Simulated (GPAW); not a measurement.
## Sc2C(OH)2 MXene monolayer: work function by functional and basis

Wanted: work functions and dipole of Sc2C(OH)2 MXene monolayer, with the cost of each level.

Program: GPAW 26.7.0. Level of theory: GPAW, PAW setups; layer in a repeated cell with vacuum, relaxation of atoms and in-plane cell, in the first sound run; inputs show where later runs differ. Results are calculated unless marked as measured.

This is a report of a sequence of runs, with most program output left out.

## 1. The starting structure

The cell holds 7 atoms: 2 H, 2 O, 2 Sc and 1 C. Cell: a = 3.226 Å, b = 3.226 Å, c = 20.810 Å, α = 90.0°, β = 90.0°, γ = 120.0°. Vacuum lies along c.

## 2. Relaxing the atoms

The atoms are relaxed first, since the surface dipole, and with it the work function, follows the positions of the outer layers.

The input, run.py:

```python
import json
import numpy as np
from ase import Atoms
from ase.filters import FrechetCellFilter
from ase.optimize import BFGS
from gpaw import GPAW, PW

slab = Atoms(
    ['H', 'O', 'Sc', 'C', 'Sc', 'O', 'H'],
    positions=[
        [-0.00000, 1.86258, 7.00000],
        [-0.00000, 1.86258, 7.98000],
        [1.61304, 0.93129, 9.13191],
        [0.00000, 0.00000, 10.40484],
        [-0.00000, 1.86258, 11.67776],
        [1.61304, 0.93129, 12.82968],
        [1.61304, 0.93129, 13.80968]],
    cell=[[3.22608, 0.0, 0.0], [-1.61304, 2.79387, 0.0], [0.0, 0.0, 20.8097]],
    pbc=[True, True, True])

slab.calc = GPAW(mode=PW(600), xc='PBE', kpts={'size': (12, 12, 1), 'gamma': True},
                 occupations={'name': 'fermi-dirac', 'width': 0.05}, nbands='160%',
                 convergence={'density': 1e-05}, maxiter=200,
                 symmetry={'tolerance': 1e-3}, txt='slab.txt')
result = {}
# The in-plane cell is free; stress needs a cell that repeats along all three vectors
path = []
opt = BFGS(FrechetCellFilter(slab, mask=[1, 1, 0, 0, 0, 1]), maxstep=0.2)
opt.attach(lambda: path.append((slab.get_potential_energy(), slab.positions.tolist(), slab.get_forces().tolist())))
result['relaxed'] = bool(opt.run(fmax=0.02, steps=45))
result['path'] = path
result['cell'] = slab.cell.tolist()
print('in-plane lattice', slab.cell.cellpar().round(4)[[0, 1, 5]])
energy = slab.get_potential_energy()
fermi = slab.calc.get_fermi_level()
v = slab.calc.get_electrostatic_potential().mean((0, 1)) - fermi
n = slab.calc.get_pseudo_density().mean((0, 1))
L = slab.cell[2, 2]
z = np.arange(len(v)) * L / len(v)
low, high = slab.positions[:, 2].min(), slab.positions[:, 2].max()
below, above = np.interp([low - 4.8, high + 4.8], z, v)
slopes = [np.interp(x, z, np.gradient(v, z)) for x in (low - 4.8, high + 4.8)]
eps = np.array([[slab.calc.get_eigenvalues(k, s) for k in range(len(slab.calc.get_ibz_k_points()))]
                for s in range(slab.calc.get_number_of_spins())]) - fermi
top, bottom = eps[eps < 0].max(), eps[eps > 0].min()
dipole = slab.get_dipole_moment()[2]
print(f'energy {energy:.4f} eV, Fermi level {fermi:.4f} eV, dipole {dipole:.5f} e A')
print(f'potential 4.8 A off the faces, from the Fermi level: lower {below:.4f} eV, upper {above:.4f} eV')
print(f'slope of the potential there: lower {slopes[0]:.5f}, upper {slopes[1]:.5f} eV/A')
print(f'nearest levels on the mesh: {top:.4f} and {bottom:.4f} eV')
print('magnetic moment', round(slab.get_magnetic_moment(), 3))
result.update(energy=energy, fermi=fermi, dipole=dipole, below=below, above=above, slopes=slopes, edges=[top, bottom],
              z=z.tolist(), v=v.tolist(), n=n.tolist(), positions=slab.positions.tolist(),
              forces=slab.get_forces(apply_constraint=False).tolist(), moments=slab.get_magnetic_moments().tolist())
json.dump(result, open('result.json', 'w'))
```

Started as:

```
$ OMP_NUM_THREADS=1 OPENBLAS_NUM_THREADS=1 python run.py
```

Elapsed: 12 min, on 1 thread of Arm Neoverse V1, shared host; peak memory 0.43 GiB.

Numbers from this step:

```yaml
dipole_along_the_normal: -3.23e-4 e·Å
levels_nearest_the_fermi_level_on_the_mesh: -0.2079, 0.1499 eV from the Fermi level
```

The electrostatic potential energy of an electron (without an applied field's), less the Fermi level, planar mean oscillates, so the rows of the table below give means over windows of 1 Å about each position, cut where the curve ends. Its maxima inside the range that stand out by 2 % of the span (Å: eV): 7.2: 0.372, 8.3: -4.69, 10.0: -4.28, 10.8: -4.28, 12.5: -4.69, 13.6: 0.376. Its minima: 6.9: -0.587, 7.9: -8.85, 9.1: -14.6, 10.4: -8.88, 11.7: -14.6, 12.9: -8.85, 13.9: -0.583.

Electrostatic potential energy of an electron (without an applied field's), less the Fermi level, planar mean against z; means over each step:

```csv
z (Å),"electrostatic potential energy of an electron (without an applied field's), less the Fermi level, planar mean (eV)"
0,1.30
1,1.30
2,1.30
3,1.30
4,1.29
5,1.27
6,1.05
7,-0.119
8,-5.95
9,-11.4
10,-6.53
11,-7.08
12,-10.2
13,-5.08
14,0.121
15,1.15
16,1.28
17,1.30
18,1.30
19,1.30
20,1.30
```

The pseudo valence density, planar mean oscillates, so the rows of the table below give means over windows of 1.21 Å about each position, cut where the curve ends. Its maxima inside the range that stand out by 2 % of the span (Å: e/Å³): 8.0: 0.812, 9.2: 1.21, 10.4: 0.474, 11.6: 1.21, 12.8: 0.812. Its minima: 8.5: 0.436, 9.9: 0.432, 10.9: 0.433, 12.3: 0.436.

Pseudo valence density, planar mean against z; means over each step:

z (Å), pseudo valence density, planar mean (e/Å³) and a bar:
```
     4.23       0.00 
     5.45       0.00 
     6.65       0.09 ###
     7.87       0.58 #####################
     9.07       0.83 ##############################
    10.29       0.46 #################
    11.50       0.82 ##############################
    12.71       0.61 ######################
    13.91       0.16 ######
    15.12       0.01 
    16.34       0.00 
    17.54       0.00
```

The relaxation lowered the energy of the cell by 0.162 eV (energies extrapolated to zero smearing; the optimiser's log prints free energies). The largest force left on a free atom is 0.012 eV/Å.

## 3. Plane waves, PBE

The work function is the vacuum plateau of the electrostatic potential less the Fermi level; a dipole layer lets the two faces have plateaus of their own.

This step: GPAW, PAW setups; slab in vacuum (GPAW 26.7.0).

The cell differs from the one that the last finished run ended in (c 20.810 → 20.961 Å).

The input, run.py:

```python
import json
import numpy as np
from ase import Atoms
from gpaw import GPAW, PW

slab = Atoms(
    ['H', 'O', 'Sc', 'C', 'Sc', 'O', 'H'],
    positions=[
        [-0.00000, 1.88751, 7.00000],
        [-0.00000, 1.88751, 7.96942],
        [1.63463, 0.94375, 9.21265],
        [-0.00000, -0.00000, 10.48046],
        [-0.00000, 1.88751, 11.74826],
        [1.63463, 0.94375, 12.99150],
        [1.63463, 0.94375, 13.96092]],
    cell=[[3.26926, 0.0, 0.0], [-1.63463, 2.83126, 0.0], [0.0, 0.0, 20.9609]],
    pbc=[True, True, False])

slab.calc = GPAW(mode=PW(500), xc='PBE', kpts={'size': (12, 12, 1), 'gamma': True},
                 occupations={'name': 'fermi-dirac', 'width': 0.05}, nbands='160%',
                 convergence={'density': 1e-05}, maxiter=200,
                 poissonsolver={'dipolelayer': 'xy'},
                 symmetry={'tolerance': 1e-3}, txt='slab.txt')
result = {}
energy = slab.get_potential_energy()
fermi = slab.calc.get_fermi_level()
v = slab.calc.get_electrostatic_potential().mean((0, 1)) - fermi
n = slab.calc.get_pseudo_density().mean((0, 1))
L = slab.cell[2, 2]
z = np.arange(len(v)) * L / len(v)
low, high = slab.positions[:, 2].min(), slab.positions[:, 2].max()
below, above = np.interp([low - 4.8, high + 4.8], z, v)
slopes = [np.interp(x, z, np.gradient(v, z)) for x in (low - 4.8, high + 4.8)]
eps = np.array([[slab.calc.get_eigenvalues(k, s) for k in range(len(slab.calc.get_ibz_k_points()))]
                for s in range(slab.calc.get_number_of_spins())]) - fermi
top, bottom = eps[eps < 0].max(), eps[eps > 0].min()
dipole = slab.get_dipole_moment()[2]
print(f'energy {energy:.4f} eV, Fermi level {fermi:.4f} eV, dipole {dipole:.5f} e A')
print(f'potential 4.8 A off the faces, from the Fermi level: lower {below:.4f} eV, upper {above:.4f} eV')
print(f'slope of the potential there: lower {slopes[0]:.5f}, upper {slopes[1]:.5f} eV/A')
print(f'nearest levels on the mesh: {top:.4f} and {bottom:.4f} eV')
print('magnetic moment', round(slab.get_magnetic_moment(), 3))
result.update(energy=energy, fermi=fermi, dipole=dipole, below=below, above=above, slopes=slopes, edges=[top, bottom],
              z=z.tolist(), v=v.tolist(), n=n.tolist(), positions=slab.positions.tolist(),
              forces=slab.get_forces(apply_constraint=False).tolist(), moments=slab.get_magnetic_moments().tolist())
json.dump(result, open('result.json', 'w'))
```

It took 81 s on 1 thread; peak memory 0.26 GiB.

This step gave:

| Quantity | Value |
| --- | --- |
| dipole along the normal | 2.39e-4 e·Å |
| levels nearest the Fermi level on the mesh | -0.2072, 0.1494 eV from the Fermi level |
| upper work function | 1.304 eV |
| lower work function | 1.309 eV |

The electrostatic potential energy of an electron (without an applied field's), less the Fermi level, planar mean oscillates, so the rows of the table below give means over windows of 0.5 Å about each position, cut where the curve ends. Its maxima inside the range that stand out by 2 % of the span (Å: eV): 7.30: 0.403, 8.42: -4.68, 10.01: -4.22, 10.95: -4.22, 12.54: -4.69, 13.66: 0.399. Its minima: 7.02: -0.570, 7.95: -8.80, 9.17: -14.6, 10.48: -8.88, 11.79: -14.6, 13.01: -8.81, 13.94: -0.574.

Table of electrostatic potential energy of an electron (without an applied field's), less the Fermi level, planar mean by z; means over each step:

```csv
z (Å),"electrostatic potential energy of an electron (without an applied field's), less the Fermi level, planar mean (eV)"
0.0,1.31
0.5,1.31
1.0,1.31
1.5,1.31
2.0,1.31
2.5,1.31
3.0,1.31
3.5,1.31
4.0,1.30
4.5,1.30
5.0,1.28
5.5,1.25
6.0,1.14
6.5,0.665
7.0,-0.241
7.5,-1.21
8.0,-7.48
8.5,-5.76
9.0,-12.3
9.5,-10.9
10.0,-5.04
10.5,-7.67
11.0,-5.08
11.5,-11.5
12.0,-11.8
12.5,-5.60
13.0,-7.33
13.5,-0.849
14.0,-0.255
14.5,0.729
15.0,1.15
15.5,1.25
16.0,1.28
16.5,1.29
17.0,1.30
17.5,1.30
18.0,1.30
18.5,1.30
19.0,1.30
19.5,1.31
20.0,1.31
20.5,1.31
```

The pseudo valence density, planar mean oscillates, so the rows of the table below give means over windows of 1.12 Å about each position, cut where the curve ends. Its maxima inside the range that stand out by 2 % of the span (Å: e/Å³): 8.0: 0.812, 9.2: 1.21, 10.5: 0.474, 11.8: 1.21, 12.9: 0.812. Its minima: 8.6: 0.443, 9.9: 0.436, 11.0: 0.436, 12.4: 0.443.

The pseudo valence density, planar mean by z; means over each step:

```csv
z (Å),"pseudo valence density, planar mean (e/Å³)"
3.92,5.6e-5
5.04,5.6e-4
6.16,0.0175
7.28,0.298
8.40,0.642
9.52,0.806
10.64,0.461
11.76,0.863
12.88,0.611
14.00,0.152
15.12,0.00616
16.24,2.6e-4
17.36,3.4e-5
```

Force by atom:

```csv
atom,x (eV/Å),y (eV/Å),z (eV/Å),size
H1,0.000,0.000,-0.094,0.094
O2,0.000,0.000,0.111,0.111
Sc3,0.000,0.000,-0.012,0.012
C4,0.000,0.000,0.000,0.000
Sc5,0.000,0.000,0.012,0.012
O6,0.000,0.000,-0.111,0.111
H7,0.000,0.000,0.094,0.094
```

The potential is flat to 0.001 eV/Å where it is read, so the vacuum is wide enough.

## 4. Self-consistent run: xc = "RPBE"

The same geometry under RPBE, to see how far the functional moves the levels against the vacuum.

Edit run.py of step 3 so:

```diff
@@ -18,3 +18,3 @@
 
-slab.calc = GPAW(mode=PW(500), xc='PBE', kpts={'size': (12, 12, 1), 'gamma': True},
+slab.calc = GPAW(mode=PW(500), xc='RPBE', kpts={'size': (12, 12, 1), 'gamma': True},
                  occupations={'name': 'fermi-dirac', 'width': 0.05}, nbands='160%',
```

Wall time 83 s (1 thread); peak memory 0.26 GiB.

This step gave:

| Property | Result |
| --- | --- |
| levels nearest the Fermi level on the mesh | -0.1448, 0.08363 eV from the Fermi level |
| upper work function | 1.366 eV |
| lower work function | 1.370 eV |

The electrostatic potential energy of an electron (without an applied field's), less the Fermi level, planar mean oscillates, so the rows of the table below give means over windows of 1.59 Å about each position, cut where the curve ends. Its maxima inside the range that stand out by 2 % of the span (Å: eV): 7.3: 0.373, 8.4: -4.76, 10.0: -4.27, 10.9: -4.27, 12.5: -4.76, 13.7: 0.369. Its minima: 7.0: -0.585, 8.0: -8.86, 9.2: -14.7, 10.5: -8.94, 11.8: -14.7, 13.0: -8.86, 13.9: -0.590.

Electrostatic potential energy of an electron (without an applied field's), less the Fermi level, planar mean against z; means over each step:

z (Å), electrostatic potential energy of an electron (without an applied field's), less the Fermi level, planar mean (eV) and a bar from the least value:
```
     0.80        1.4 ##############################
     2.39        1.4 ##############################
     3.98        1.4 ##############################
     5.57        1.2 ##############################
     7.16       -1.2 #######################
     8.75       -9.6 
    10.34       -6.3 #########
    11.93       -9.5 
    13.52       -2.8 ###################
    15.11        1.1 #############################
    16.70        1.3 ##############################
    18.29        1.4 ##############################
    19.88        1.4 ##############################
```

The pseudo valence density, planar mean oscillates, so the rows of the table below give means over windows of 1.12 Å about each position, cut where the curve ends. Its maxima inside the range that stand out by 2 % of the span (Å: e/Å³): 8.0: 0.813, 9.2: 1.21, 10.5: 0.474, 11.8: 1.21, 12.9: 0.813. Its minima: 8.6: 0.442, 9.9: 0.436, 11.0: 0.436, 12.4: 0.442.

The pseudo valence density, planar mean by z; means over each step:

```csv
z (Å),"pseudo valence density, planar mean (e/Å³)"
3.92,8.6e-5
5.04,6.4e-4
6.16,0.0175
7.28,0.298
8.40,0.642
9.52,0.806
10.64,0.461
11.76,0.863
12.88,0.611
14.00,0.152
15.12,0.00624
16.24,3.3e-4
17.36,5.7e-5
```

Force by atom:

```csv
atom,x (eV/Å),y (eV/Å),z (eV/Å),size
H1,0.000,0.000,-0.101,0.101
O2,0.000,0.000,-0.104,0.104
Sc3,0.000,0.000,-0.038,0.038
C4,0.000,0.000,0.000,0.000
Sc5,0.000,0.000,0.038,0.038
O6,0.000,0.000,0.104,0.104
H7,0.000,0.000,0.101,0.101
```

The upper face's work function is 1.366 eV, against 1.304 eV in the first plane-wave PBE run at this geometry.

## 5. Self-consistent run: xc = "LDA"

The same geometry under LDA, to see how far the functional moves the levels against the vacuum.

Edit run.py of step 4 so:

```diff
@@ -18,3 +18,3 @@
 
-slab.calc = GPAW(mode=PW(500), xc='RPBE', kpts={'size': (12, 12, 1), 'gamma': True},
+slab.calc = GPAW(mode=PW(500), xc='LDA', kpts={'size': (12, 12, 1), 'gamma': True},
                  occupations={'name': 'fermi-dirac', 'width': 0.05}, nbands='160%',
```

Wall time 79 s (1 thread); peak memory 0.26 GiB.

Numbers from this step:

| Property | Result |
| --- | --- |
| dipole along the normal | 2.40e-4 e·Å |
| levels nearest the Fermi level on the mesh | -0.2361, 0.1806 eV from the Fermi level |
| upper work function | 1.452 eV |
| lower work function | 1.456 eV |

The electrostatic potential energy of an electron (without an applied field's), less the Fermi level, planar mean oscillates, so the rows of the table below give means over windows of 1 Å about each position, cut where the curve ends. Its maxima inside the range that stand out by 2 % of the span (Å: eV): 7.3: 0.617, 8.4: -4.35, 10.0: -3.96, 10.9: -3.96, 12.5: -4.35, 13.7: 0.613. Its minima: 7.0: -0.389, 8.0: -8.54, 9.2: -14.3, 10.5: -8.65, 11.8: -14.3, 13.0: -8.54, 13.9: -0.393.

Table of electrostatic potential energy of an electron (without an applied field's), less the Fermi level, planar mean by z; means over each step:

```csv
z (Å),"electrostatic potential energy of an electron (without an applied field's), less the Fermi level, planar mean (eV)"
0,1.46
1,1.46
2,1.46
3,1.46
4,1.45
5,1.44
6,1.26
7,0.206
8,-5.36
9,-10.7
10,-6.41
11,-6.51
12,-10.5
13,-5.19
14,0.242
15,1.28
16,1.43
17,1.45
18,1.45
19,1.45
20,1.45
```

The upper face's work function is 1.452 eV, against 1.304 eV in the first plane-wave PBE run at this geometry.

## 6. Self-consistent run: xc = "vdW-DF2"

The same geometry under vdW-DF2, to see how far the functional moves the levels against the vacuum (the van der Waals functionals take revPBE setups).

Edit run.py of step 5 so:

```diff
@@ -18,3 +18,3 @@
 
-slab.calc = GPAW(mode=PW(500), xc='LDA', kpts={'size': (12, 12, 1), 'gamma': True},
+slab.calc = GPAW(mode=PW(500), xc='vdW-DF2', kpts={'size': (12, 12, 1), 'gamma': True},
                  occupations={'name': 'fermi-dirac', 'width': 0.05}, nbands='160%',
```

It took 96 s on 1 thread; peak memory 0.45 GiB.

This step gave:

* dipole along the normal: 2.38e-4 e·Å
* levels nearest the Fermi level on the mesh: -0.1115, 0.03777 eV from the Fermi level
* upper work function: 2.120 eV
* lower work function: 2.125 eV

The electrostatic potential energy of an electron (without an applied field's), less the Fermi level, planar mean oscillates, so the rows of the table below give means over windows of 1.59 Å about each position, cut where the curve ends. Its maxima inside the range that stand out by 2 % of the span (Å: eV): 7.3: 0.868, 8.4: -4.44, 10.0: -4.08, 10.9: -4.08, 12.5: -4.44, 13.7: 0.864. Its minima: 7.0: -0.0263, 8.0: -8.41, 9.2: -14.5, 10.5: -8.70, 11.8: -14.5, 13.0: -8.41, 13.9: -0.0305.

Table of electrostatic potential energy of an electron (without an applied field's), less the Fermi level, planar mean by z; means over each step:

```csv
z (Å),"electrostatic potential energy of an electron (without an applied field's), less the Fermi level, planar mean (eV)"
0.80,2.13
2.39,2.12
3.98,2.11
5.57,1.96
7.16,-0.686
8.75,-9.30
10.34,-6.08
11.93,-9.31
13.52,-2.30
15.11,1.83
16.70,2.09
18.29,2.12
19.88,2.12
```

The upper face's work function is 2.120 eV, against 1.304 eV in the first plane-wave PBE run at this geometry.

## 7. Self-consistent run: xc = "revPBE"

The same geometry under revPBE, to see how far the functional moves the levels against the vacuum.

Edit run.py of step 6 so:

```diff
@@ -18,3 +18,3 @@
 
-slab.calc = GPAW(mode=PW(500), xc='vdW-DF2', kpts={'size': (12, 12, 1), 'gamma': True},
+slab.calc = GPAW(mode=PW(500), xc='revPBE', kpts={'size': (12, 12, 1), 'gamma': True},
                  occupations={'name': 'fermi-dirac', 'width': 0.05}, nbands='160%',
```

The job ended after 84 s (1 thread; peak memory 0.26 GiB).

This step gave:

| Property | Result |
| --- | --- |
| dipole along the normal | 2.39e-4 e·Å |
| levels nearest the Fermi level on the mesh | -0.1816, 0.1235 eV from the Fermi level |
| upper work function | 1.245 eV |
| lower work function | 1.249 eV |

The upper face's work function is 1.245 eV, against 1.304 eV in the first plane-wave PBE run at this geometry.

## 8. OptPBE vdW: xc = "optPBE-vdW"

The same geometry under optPBE-vdW, to see how far the functional moves the levels against the vacuum (the van der Waals functionals take revPBE setups).

Edit run.py of step 7 so:

```diff
@@ -18,3 +18,3 @@
 
-slab.calc = GPAW(mode=PW(500), xc='revPBE', kpts={'size': (12, 12, 1), 'gamma': True},
+slab.calc = GPAW(mode=PW(500), xc='optPBE-vdW', kpts={'size': (12, 12, 1), 'gamma': True},
                  occupations={'name': 'fermi-dirac', 'width': 0.05}, nbands='160%',
```

It took 1.7 min on 1 thread; peak memory 0.45 GiB.

Numbers from this step:

```yaml
levels_nearest_the_fermi_level_on_the_mesh: -0.09161, 0.01825 eV from the Fermi level
upper_work_function: 1.942 eV
lower_work_function: 1.946 eV
```

The electrostatic potential energy of an electron (without an applied field's), less the Fermi level, planar mean oscillates, so the rows of the table below give means over windows of 1.59 Å about each position, cut where the curve ends. Its maxima inside the range that stand out by 2 % of the span (Å: eV): 7.3: 0.738, 8.4: -4.46, 10.0: -4.06, 10.9: -4.06, 12.5: -4.46, 13.7: 0.734. Its minima: 7.0: -0.190, 8.0: -8.51, 9.2: -14.4, 10.5: -8.72, 11.8: -14.4, 13.0: -8.52, 13.9: -0.195.

The electrostatic potential energy of an electron (without an applied field's), less the Fermi level, planar mean by z; means over each step:

```csv
z (Å),"electrostatic potential energy of an electron (without an applied field's), less the Fermi level, planar mean (eV)"
0.80,1.95
2.39,1.94
3.98,1.92
5.57,1.76
7.16,-0.838
8.75,-9.28
10.34,-6.06
11.93,-9.27
13.52,-2.43
15.11,1.62
16.70,1.91
18.29,1.94
19.88,1.94
```

The upper face's work function is 1.942 eV, against 1.304 eV in the first plane-wave PBE run at this geometry.

(Continued in part 2 of 2.)

[Logs are printed without paths, hosts, clocks, repeated set-up lines and the standing remarks that a program may print on its own settings, such as how far it seeks lower states.]

[Hosts, paths, dates, database ids (printed as entryN), source tags and the programs' standing remarks are cut or masked in the printed files.]
